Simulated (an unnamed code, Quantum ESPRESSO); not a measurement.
# Thickness dependence of 1T-ZrSe2, part 7 of 9

What does each added layer of 1T-ZrSe2 bring in screening, and what does it do to the gap?

Quantum ESPRESSO 7.5; plane-wave DFT, LDA, GBRV ultrasoft pseudopotentials; geometry by the unnamed code with PAW datasets.

So far. Step 13 (Electrostatic potential, 2 layers): The slope in the vacuum is 0.100 eV/Å for an applied 0.10 V/Å, as it should be. Step 14 (Band structure, 2 layers: no field): Along this path the valence top lies at Γ and the conduction bottom at M.

## 16. Relaxation with the unnamed code, 3 layers

Level of this step: plane-wave DFT, PBE-D3(BJ), unnamed-code PAW (unnamed code).

System of this step: 1T-ZrSe2, 3 layers, AA stacking. The cell holds 9 atoms: 6 Se and 3 Zr. Cell: a = 3.800 Å, b = 3.800 Å, c = 33.990 Å, α = 90.0°, β = 90.0°, γ = 120.0°. It derives from ZrSe2. Vacuum lies along c.

Contents of input.yaml:

```yaml
crystal:
  lattice:
    - [3.8, 0.0, 0.0]
    - [-1.9, 3.2908965344, 0.0]
    - [0.0, 0.0, 33.9900384985]
  atoms:
    - { symbol: Se, position: [0.6666666667, 0.3333333333, 0.2500732678] }
    - { symbol: Zr, position: [0.0, 0.0, 0.3010197556] }
    - { symbol: Se, position: [0.3333333333, 0.6666666667, 0.3519662435] }
    - { symbol: Se, position: [0.6666666667, 0.3333333333, 0.4490535122] }
    - { symbol: Zr, position: [0.0, 0.0, 0.5] }
    - { symbol: Se, position: [0.3333333333, 0.6666666667, 0.5509464878] }
    - { symbol: Se, position: [0.6666666667, 0.3333333333, 0.6480337565] }
    - { symbol: Zr, position: [0.0, 0.0, 0.6989802444] }
    - { symbol: Se, position: [0.3333333333, 0.6666666667, 0.7499267322] }
kpoints:
  mp_grid: { grid: [6, 6, 1] }
hamiltonian:
  xc: pbe
  dispersion: d3bj
scf:
  occupations: { method: fermi_dirac, width: 0.05 }
  convergence: { dr2_threshold: 1.0e-08 }
efield:
  axis: 3
  dipole_correction: true
  ramp_position: 0.97
  ramp_width: 0.04
relax:
  f_tol: 0.01
  cell: { fix: [c, alpha, beta] }
output:
  write_potential: true
  write_density: true
  volumetric_format: npy
```

The run is started by

```console
dft run input.yaml --threads 4 --pin off --max-ram 8192MiB --backend cpu --events-out ev --progress --plain --runs-dir out
```

Numbers of over 12 decimals in the logs are rounded to 6 here.

Log:

```text
[...]
Crystal: 9 atoms, lattice volume = 425.059 Å³
Basis set: ecut = 420 eV, 8285 PW (Γ), exchange–correlation on 54×54×480 points (8 copies of the dense FFT grid, shifted against one another)
Bands: 80, of which v1, the nominal top of the filled ones, is band 66 counted from 1 (65 counted from 0)
Symmetry: 6 space group operations
k-points: 7 of 36 (time reversal used)
[...]
SCF iter   1: F=—  HF=-45380.377827 eV  |F-HF|=—  |Δ(HF+E_count)|=         —  Δρ=1.01e-3  dr2=1.73e-2  ethr=1.77e-3  p=0.000 e·Å  D=1.53e-5 V/Å  ΔV_dip=-0.00 eV  dr2_dipole=1.68e-6  V_vac-E_F(+/−)=5.33/5.33 eV  ⟨swp⟩=6.3  Hψ=2083  notcnv=0  defer=8
[...]
SCF iter   7: F=-45380.377584 eV  HF=-45380.377584 eV  |F-HF|=8.20e-8  |Δ(HF+E_count)|=   1.33e-7  Δρ=1.60e-6  dr2=7.70e-9  ethr=7.58e-12  p=0.000 e·Å  D=4.64e-7 V/Å  ΔV_dip=-0.00 eV  dr2_dipole=2.48e-13  V_vac-E_F(+/−)=5.43/5.43 eV  ⟨swp⟩=7.7  Hψ=3796  notcnv=0
SCF 1 converged in 7 iterations: F = -45380.377584 eV  dr2 = 7.70e-9
[...]
relax step   1: F+E_penalty+E_count = -45380.37758407 eV  Δ(F+E_penalty+E_count) = +0.000e0 eV  max|allowed force component| = 1.414e0 eV/Å  Δτ_max = 0.0000 Å  P = -4.268 GPa  Ω = 425.059 Å³  fix = [c, alpha, beta]  reactions: c -6.020 GPa  (7 SCF iters, accepted)
Crystal: 9 atoms, lattice volume = 411.558 Å³
Basis set: ecut = 420 eV, 8069 PW (Γ), exchange–correlation on 54×54×480 points (8 copies of the dense FFT grid, shifted against one another)
[...]
SCF iter  12: F=-45380.977273 eV  HF=-45380.977273 eV  |F-HF|=3.59e-9  |Δ(HF+E_count)|=   3.50e-8  Δρ=9.07e-7  dr2=3.67e-9  ethr=7.58e-12  p=0.000 e·Å  D=3.77e-7 V/Å  ΔV_dip=-0.00 eV  dr2_dipole=7.84e-11  V_vac-E_F(+/−)=5.33/5.33 eV  ⟨swp⟩=8.7  Hψ=3307  notcnv=0
SCF 2 converged in 12 iterations: F = -45380.977273 eV  dr2 = 3.67e-9
relax step   2: F+E_penalty+E_count = -45380.97727306 eV  Δ(F+E_penalty+E_count) = -5.997e-1 eV  max|allowed force component| = 6.218e-1 eV/Å  Δτ_max = 0.1948 Å  P = +1.269 GPa  Ω = 411.558 Å³  energy of the carried Pulay correction = +6.193e-4 eV  fix = [c, alpha, beta]  reactions: c +1.228 GPa  (12 SCF iters, accepted)
Crystal: 9 atoms, lattice volume = 413.967 Å³
Basis set: ecut = 420 eV, 8117 PW (Γ), exchange–correlation on 54×54×480 points (8 copies of the dense FFT grid, shifted against one another)
[...]
SCF iter   9: F=-45381.107493 eV  HF=-45381.107493 eV  |F-HF|=1.70e-9  |Δ(HF+E_count)|=   7.42e-9  Δρ=9.87e-7  dr2=9.02e-9  ethr=7.58e-12  p=0.000 e·Å  D=9.20e-7 V/Å  ΔV_dip=-0.00 eV  dr2_dipole=1.93e-9  V_vac-E_F(+/−)=5.36/5.36 eV  ⟨swp⟩=8.0  Hψ=3684  notcnv=0
SCF 3 converged in 9 iterations: F = -45381.107493 eV  dr2 = 9.02e-9
relax step   3: F+E_penalty+E_count = -45381.10749320 eV  Δ(F+E_penalty+E_count) = -1.302e-1 eV  max|allowed force component| = 1.072e-1 eV/Å  Δτ_max = 0.1918 Å  P = -0.472 GPa  Ω = 413.967 Å³  energy of the carried Pulay correction = +5.074e-4 eV  fix = [c, alpha, beta]  reactions: c -0.994 GPa  (9 SCF iters, accepted)
[...]
relax step   4: F+E_penalty+E_count = -45381.16105275 eV  Δ(F+E_penalty+E_count) = -5.356e-2 eV  max|allowed force component| = 1.333e-1 eV/Å  Δτ_max = 0.2000 Å  P = -0.294 GPa  Ω = 414.188 Å³  energy of the carried Pulay correction = +4.971e-4 eV  fix = [c, alpha, beta]  reactions: c -0.661 GPa  (10 SCF iters, accepted)
[...]
relax step   5: F+E_penalty+E_count = -45381.20585761 eV  Δ(F+E_penalty+E_count) = -4.480e-2 eV  max|allowed force component| = 8.706e-2 eV/Å  Δτ_max = 0.1916 Å  P = -0.163 GPa  Ω = 412.194 Å³  energy of the carried Pulay correction = +5.897e-4 eV  fix = [c, alpha, beta]  reactions: c -0.530 GPa  (10 SCF iters, accepted)
[...]
relax step   6: F+E_penalty+E_count = -45381.22665116 eV  Δ(F+E_penalty+E_count) = -2.079e-2 eV  max|allowed force component| = 2.891e-2 eV/Å  Δτ_max = 0.1947 Å  P = -0.058 GPa  Ω = 413.802 Å³  energy of the carried Pulay correction = +5.150e-4 eV  fix = [c, alpha, beta]  reactions: c -0.108 GPa  (10 SCF iters, accepted)
[...]
relax step   7: F+E_penalty+E_count = -45381.22688651 eV  Δ(F+E_penalty+E_count) = -2.354e-4 eV  max|allowed force component| = 1.279e-2 eV/Å  Δτ_max = 0.0184 Å  P = +0.017 GPa  Ω = 413.901 Å³  energy of the carried Pulay correction = +5.104e-4 eV  fix = [c, alpha, beta]  reactions: c +0.017 GPa  (8 SCF iters, accepted)
[...]
relax step   8: F+E_penalty+E_count = -45381.22690414 eV  Δ(F+E_penalty+E_count) = -1.762e-5 eV  max|allowed force component| = 2.085e-3 eV/Å  Δτ_max = 0.0033 Å  P = -0.002 GPa  Ω = 413.915 Å³  energy of the carried Pulay correction = +5.097e-4 eV  fix = [c, alpha, beta]  reactions: c -0.005 GPa  (6 SCF iters, accepted)
[...]
SCF iter   4: F=-45381.226325 eV  HF=-45381.226325 eV  |F-HF|=1.53e-9  |Δ(HF+E_count)|=   7.26e-9  Δρ=5.10e-7  dr2=1.86e-9  ethr=7.58e-12  p=0.000 e·Å  D=2.61e-6 V/Å  ΔV_dip=-0.00 eV  dr2_dipole=1.88e-12  V_vac-E_F(+/−)=5.38/5.38 eV  ⟨swp⟩=9.9  Hψ=3609  notcnv=0
SCF 9 converged in 4 iterations: F = -45381.226325 eV  dr2 = 1.86e-9
relax step   9: F+E_penalty+E_count = -45381.22632472 eV  Δ(F+E_penalty+E_count) = +5.794e-4 eV  max|allowed force component| = 2.000e-3 eV/Å  Δτ_max = 0.0000 Å  P = -0.001 GPa  Ω = 413.915 Å³  fix = [c, alpha, beta]  reactions: c -0.004 GPa  stress off target by 5.42e-4 GPa on what of the cell is left free  SCF on the basis re-selected at this cell (its energy is not comparable with the rows above)  (4 SCF iters)
[...]
SCF converged after 4 iterations
Free energy (F): -45381.226325 eV
[...]
Internal energy: -45381.220819 eV  (E = F + TS)
E sigma→0 (E₀):  -45381.223572 eV
Entropy (-TS):   -0.005506 eV (-0.612 meV/atom)
Fermi energy:    2.600896 eV
Dipole field:    D = 0.000001 V/Å  (p = 0.000003 e·Å, saw-weighted, corrected)
Work function:   Φ+ = 5.3834 eV   Φ− = 5.3834 eV
[...]
--- Forces (eV/Å), atoms counted from 1 ---
  atom   1  Se    -0.00000000    -0.00000000     0.00040543
  atom   2  Zr     0.00000000     0.00000000    -0.00061972
  atom   3  Se     0.00000000     0.00000000    -0.00173590
  atom   4  Se    -0.00000000    -0.00000000     0.00199996
  atom   5  Zr    -0.00000000    -0.00000000     0.00056788
  atom   6  Se     0.00000000     0.00000000    -0.00024975
  atom   7  Se    -0.00000000    -0.00000000    -0.00019418
  atom   8  Zr    -0.00000000    -0.00000000     0.00002100
  atom   9  Se     0.00000000     0.00000000    -0.00019519
  max |Σ_I F_I| component: 4.64e-7 eV/Å
--- Stress (GPa, compression-positive) ---
        0.000542       0.000000       0.000000
       -0.000000       0.000542      -0.000000
        0.000000      -0.000000      -0.003917
  P = ⅓ Tr σ = -0.0009 GPa (-0.009 kbar)
--- Band table (eV; the first three rows and the last of 7) ---
  k-point 0: bands = [... 62 lower, 2.4190, 2.4190, 2.4909, 2.4909, 3.5225, 3.5225, 3.5437, 3.5437, ... 10 higher]
  k-point 1: bands = [... 62 lower, 1.7120, 1.7426, 1.8332, 2.1407, 3.4534, 3.4769, 3.4812, 4.2724, ... 10 higher]
  k-point 2: bands = [... 62 lower, 1.1812, 1.3487, 1.4632, 1.5908, 2.9390, 3.0197, 3.0754, 4.8529, ... 10 higher]
  k-point 6: bands = [... 62 lower, 0.3756, 0.3757, 0.3804, 0.6401, 4.3187, 4.3491, 4.3638, 4.6496, ... 10 higher]
--- Relaxed structure (8 steps of the walk, 8 accepted, 1 SCFs on fresh bases) ---
[...]
cell:  # Å, volume = 413.9154 Å³
    - [3.749856, 0.0, 0]
    - [-1.874928, 3.247471, 0]
    - [0, 0, 33.9900384985]
  atoms:
    - { symbol: Se, position: [0.666667, 0.333333, 0.275520] }
    - { symbol: Zr, position: [2.4567882284803352e-17, 0, 0.322445] }
    - { symbol: Se, position: [0.333333, 0.666667, 0.369260] }
    - { symbol: Se, position: [0.666667, 0.333333, 0.453156] }
    - { symbol: Zr, position: [0, 0, 0.499966] }
    - { symbol: Se, position: [0.333333, 0.666667, 0.546776] }
    - { symbol: Se, position: [0.666667, 0.333333, 0.630774] }
    - { symbol: Zr, position: [-2.4529162564264496e-17, 0, 0.677589] }
    - { symbol: Se, position: [0.333333, 0.666667, 0.724514] }
```

The job ended after 63 s (4 threads of Arm Neoverse V1, shared host; peak memory 1 GiB; 4.1 min of CPU time).

Step by step:

```
step  energy less that of the first step (eV)  largest force component (eV/Å)  pressure (GPa)  volume (Å³)
   1                                   0.0000                          1.4138           -4.27       425.06
   2                                  -0.5997                          0.6218            1.27       411.56
   3                                  -0.7299                          0.1072           -0.47       413.97
   4                                  -0.7835                          0.1333           -0.29       414.19
   5                                  -0.8283                          0.0871           -0.16       412.19
   6                                  -0.8491                          0.0289           -0.06       413.80
   7                                  -0.8493                          0.0128            0.02       413.90
   8                                  -0.8493                          0.0021            0.00       413.92
  9*                                  -0.8487                          0.0020            0.00       413.92
```

Relaxation steps marked * repeat the geometry before them on a plane-wave basis chosen anew for their cell, so energy and pressure can jump there.

```
cell as run  before  after  change
      a (Å)   3.800  3.750  -1.3 %
      b (Å)   3.800  3.750  -1.3 %
```

The atoms that moved most (Å, along periodic axes as changes of fractional coordinates times the final cell, across vacuum about the mean position):

```
atom     dx     dy      dz  length
 Se1  0.000  0.000   0.865   0.865
 Se9  0.000  0.000  -0.864   0.864
 Zr2  0.000  0.000   0.728   0.728
 Zr8  0.000  0.000  -0.727   0.727
 Se3  0.000  0.000   0.588   0.588
 Se7  0.000  0.000  -0.587   0.587
 Se6  0.000  0.000  -0.142   0.142
 Se4  0.000  0.000   0.139   0.139
```

Numbers from this step:

```
free energy                                                      : -45381.2263 eV
energy at zero smearing                                          : -45381.2236 eV
smearing term TS                                                 : 0.005506 eV
Fermi energy                                                     : 2.601 eV
gap by band count                                                : 0.2391 eV
dipole along the normal                                          : 3.04e-6 e·Å
vacuum level at the upper face over a Fermi level inside the gap : 5.383 eV
vacuum level at the lower face over a Fermi level inside the gap : 5.383 eV
```

## 17. SCF with pw.x, 3 layers: no field

Level of this step: plane-wave DFT, LDA, GBRV ultrasoft pseudopotentials (Quantum ESPRESSO 7.5).

Contents of n3.f0.in:

```
&control
  prefix = 'n3.f0'
  outdir = './out'
  pseudo_dir = './pseudo'
  calculation = 'scf'
  tprnfor = .true.
  tefield = .true.
  dipfield = .true.
/
&system
  ibrav = 0
  nat = 9
  ntyp = 2
  ecutwfc = 40
  ecutrho = 200
  occupations = 'smearing'
  smearing = 'fd'
  degauss = 0.004
  edir = 3
  emaxpos = 0.97
  eopreg = 0.04
  eamp = 0.0
  nbnd = 40
/
&electrons
  conv_thr = 1e-09
  mixing_beta = 0.4
  electron_maxstep = 120
  mixing_mode = 'plain'
/
ATOMIC_SPECIES
  Se  78.9710  se_lda_v1.uspp.F.UPF
  Zr  91.2240  zr_lda_v1.uspp.F.UPF
CELL_PARAMETERS angstrom
  3.74985633072178 0.00000000000000 -0.00000000000000
  -1.87492816536089 3.24747084294697 0.00000000000000
  -0.00000000000000 -0.00000000000000 33.99003849850000
ATOMIC_POSITIONS crystal
  Se  0.666666666667 0.333333333333 0.275519734785
  Zr  0.000000000000 0.000000000000 0.322444717810
  Se  0.333333333333 0.666666666667 0.369260265038
  Se  0.666666666667 0.333333333333 0.453156484934
  Zr  -0.000000000000 0.000000000000 0.499966261222
  Se  0.333333333333 0.666666666667 0.546775842748
  Se  0.666666666667 0.333333333333 0.630774056319
  Zr  -0.000000000000 0.000000000000 0.677589048574
  Se  0.333333333333 0.666666666667 0.724513588572
K_POINTS automatic
  6 6 1 0 0 0
```

The run is started by

```console
OMP_NUM_THREADS=1 mpirun -n 4 pw.x -nk 2 -in n3.f0.in > n3.f0.out
```

Log:

```text
[banner, memory and clock lines left out]
Program PWSCF v.7.5 starts
[...]
number of electrons       =        72.00
     number of Kohn-Sham states=           40
     kinetic-energy cutoff     =      40.0000  Ry
     charge density cutoff     =     200.0000  Ry
[...]
number of k points=    20  Fermi-Dirac smearing, width (Ry)=  0.0040
[...]
Dense  grid:   133249 G-vectors     FFT dimensions: (  32,  32, 300)
[...]
negative rho (up, down):  1.795E-01 0.000E+00
[...]
Starting wfcs are   63 randomized atomic wfcs
[...]
negative rho (up, down):  1.817E-01 0.000E+00
[...]
estimated scf accuracy    <       0.33589055 Ry
[...]
negative rho (up, down):  1.833E-01 0.000E+00
[...]
estimated scf accuracy    <       0.06336217 Ry
[...]
negative rho (up, down):  1.843E-01 0.000E+00
[...]
estimated scf accuracy    <       0.01610261 Ry
[...]
negative rho (up, down):  1.844E-01 0.000E+00
[...]
estimated scf accuracy    <       0.32150800 Ry
[...]
negative rho (up, down):  1.848E-01 0.000E+00
[...]
estimated scf accuracy    <       0.01581503 Ry
[...]
negative rho (up, down):  1.852E-01 0.000E+00
[...]
estimated scf accuracy    <       0.02920474 Ry
[...]
negative rho (up, down):  1.853E-01 0.000E+00
[...]
estimated scf accuracy    <       0.00099876 Ry
[...]
negative rho (up, down):  1.853E-01 0.000E+00
[...]
estimated scf accuracy    <       0.00026484 Ry
[...]
negative rho (up, down):  1.853E-01 0.000E+00
[...]
estimated scf accuracy    <       0.00011678 Ry
[...]
negative rho (up, down):  1.853E-01 0.000E+00
[...]
estimated scf accuracy    <       0.00001190 Ry
[...]
negative rho (up, down):  1.853E-01 0.000E+00
[...]
estimated scf accuracy    <       0.00000248 Ry
[...]
negative rho (up, down):  1.853E-01 0.000E+00
[...]
estimated scf accuracy    <       0.00000051 Ry
[...]
negative rho (up, down):  1.853E-01 0.000E+00
[...]
estimated scf accuracy    <       0.00000027 Ry
[...]
negative rho (up, down):  1.853E-01 0.000E+00
[...]
estimated scf accuracy    <       0.00000023 Ry
[...]
negative rho (up, down):  1.853E-01 0.000E+00
[...]
estimated scf accuracy    <       0.00000019 Ry
[...]
negative rho (up, down):  1.853E-01 0.000E+00
[...]
estimated scf accuracy    <       0.00000001 Ry
[...]
negative rho (up, down):  1.853E-01 0.000E+00
[...]
estimated scf accuracy    <          7.9E-09 Ry
[...]
negative rho (up, down):  1.853E-01 0.000E+00
[...]
Total length         61.6626 bohr
[...]
estimated scf accuracy    <          1.4E-09 Ry
[...]
negative rho (up, down):  1.853E-01 0.000E+00
[...]
Computed dipole along edir(3) :
        Dipole               -0.0001 Ry au,         -0.0001 Debye
        Dipole field         -0.0000 Ry au,
        Potential amp.        0.0000 Ry
        Total length         61.6626 bohr
[...]
the Fermi energy is     1.5120 ev
!    total energy              =    -557.88667855 Ry
     estimated scf accuracy    <          1.7E-10 Ry
     smearing contrib. (-TS)   =      -0.00081651 Ry
     internal energy E=F+TS    =    -557.88586204 Ry
[...]
one-electron contribution =   -3852.79219993 Ry
     hartree contribution      =    1935.95923156 Ry
     xc contribution           =    -228.88205776 Ry
     ewald contribution        =    1587.82916410 Ry
     electric field correction =       0.00000000 Ry
     convergence has been achieved in  19 iterations
     negative rho (up, down):  1.853E-01 0.000E+00
[...]
Total force =     0.034700     Total SCF correction =     0.000058
[...]
```

Numbers from this step:

```
free energy                          : -7590.4349 eV
energy at zero smearing              : -7590.4294 eV
Fermi energy                         : 1.512 eV
dipole along the normal              : -2.08e-5 e·Å
valence top, on the run's zero       : 1.444 eV
conduction bottom, on the run's zero : 1.605 eV
gap by band count                    : 0.1614 eV
```

## 18. Electrostatic potential, 3 layers

Contents of n3.f0.pot.in:

```
&inputpp
  prefix = 'n3.f0'
  outdir = './out'
  filplot = 'n3.f0.pot.dat'
  plot_num = 11
/
```

The run is started by

```console
OMP_NUM_THREADS=1 mpirun -n 4 pp.x -in n3.f0.pot.in > n3.f0.pot.out
```

Numbers from this step:

| Quantity | Value |
| --- | --- |
| slope of the potential above | 1.45e-5 eV/Å |
| upper vacuum line continued to the top atoms, over the valence top | 5.708 eV |
| slope of the potential below | -1.01e-5 eV/Å |
| lower vacuum line continued to the bottom atoms, over the valence top | 5.707 eV |
| vacuum level at the upper face over the valence top of the mesh | 5.708 eV |
| vacuum level at the lower face over the valence top of the mesh | 5.707 eV |

(Part 7 of 9 ends here.)

[Logs are printed without paths, hosts, clocks, repeated set-up lines and the standing remarks that a program may print on its own settings, such as how far it seeks lower states.]

[Hosts, paths, dates, database ids (printed as entryN), source tags and the programs' standing remarks are cut or masked in the printed files.]

[Maps of the electrostatic potential energy from the unnamed code leave out the sawtooth potential of an applied field or a dipole correction, so their vacuum need not be flat; planar profiles and work functions include it.]
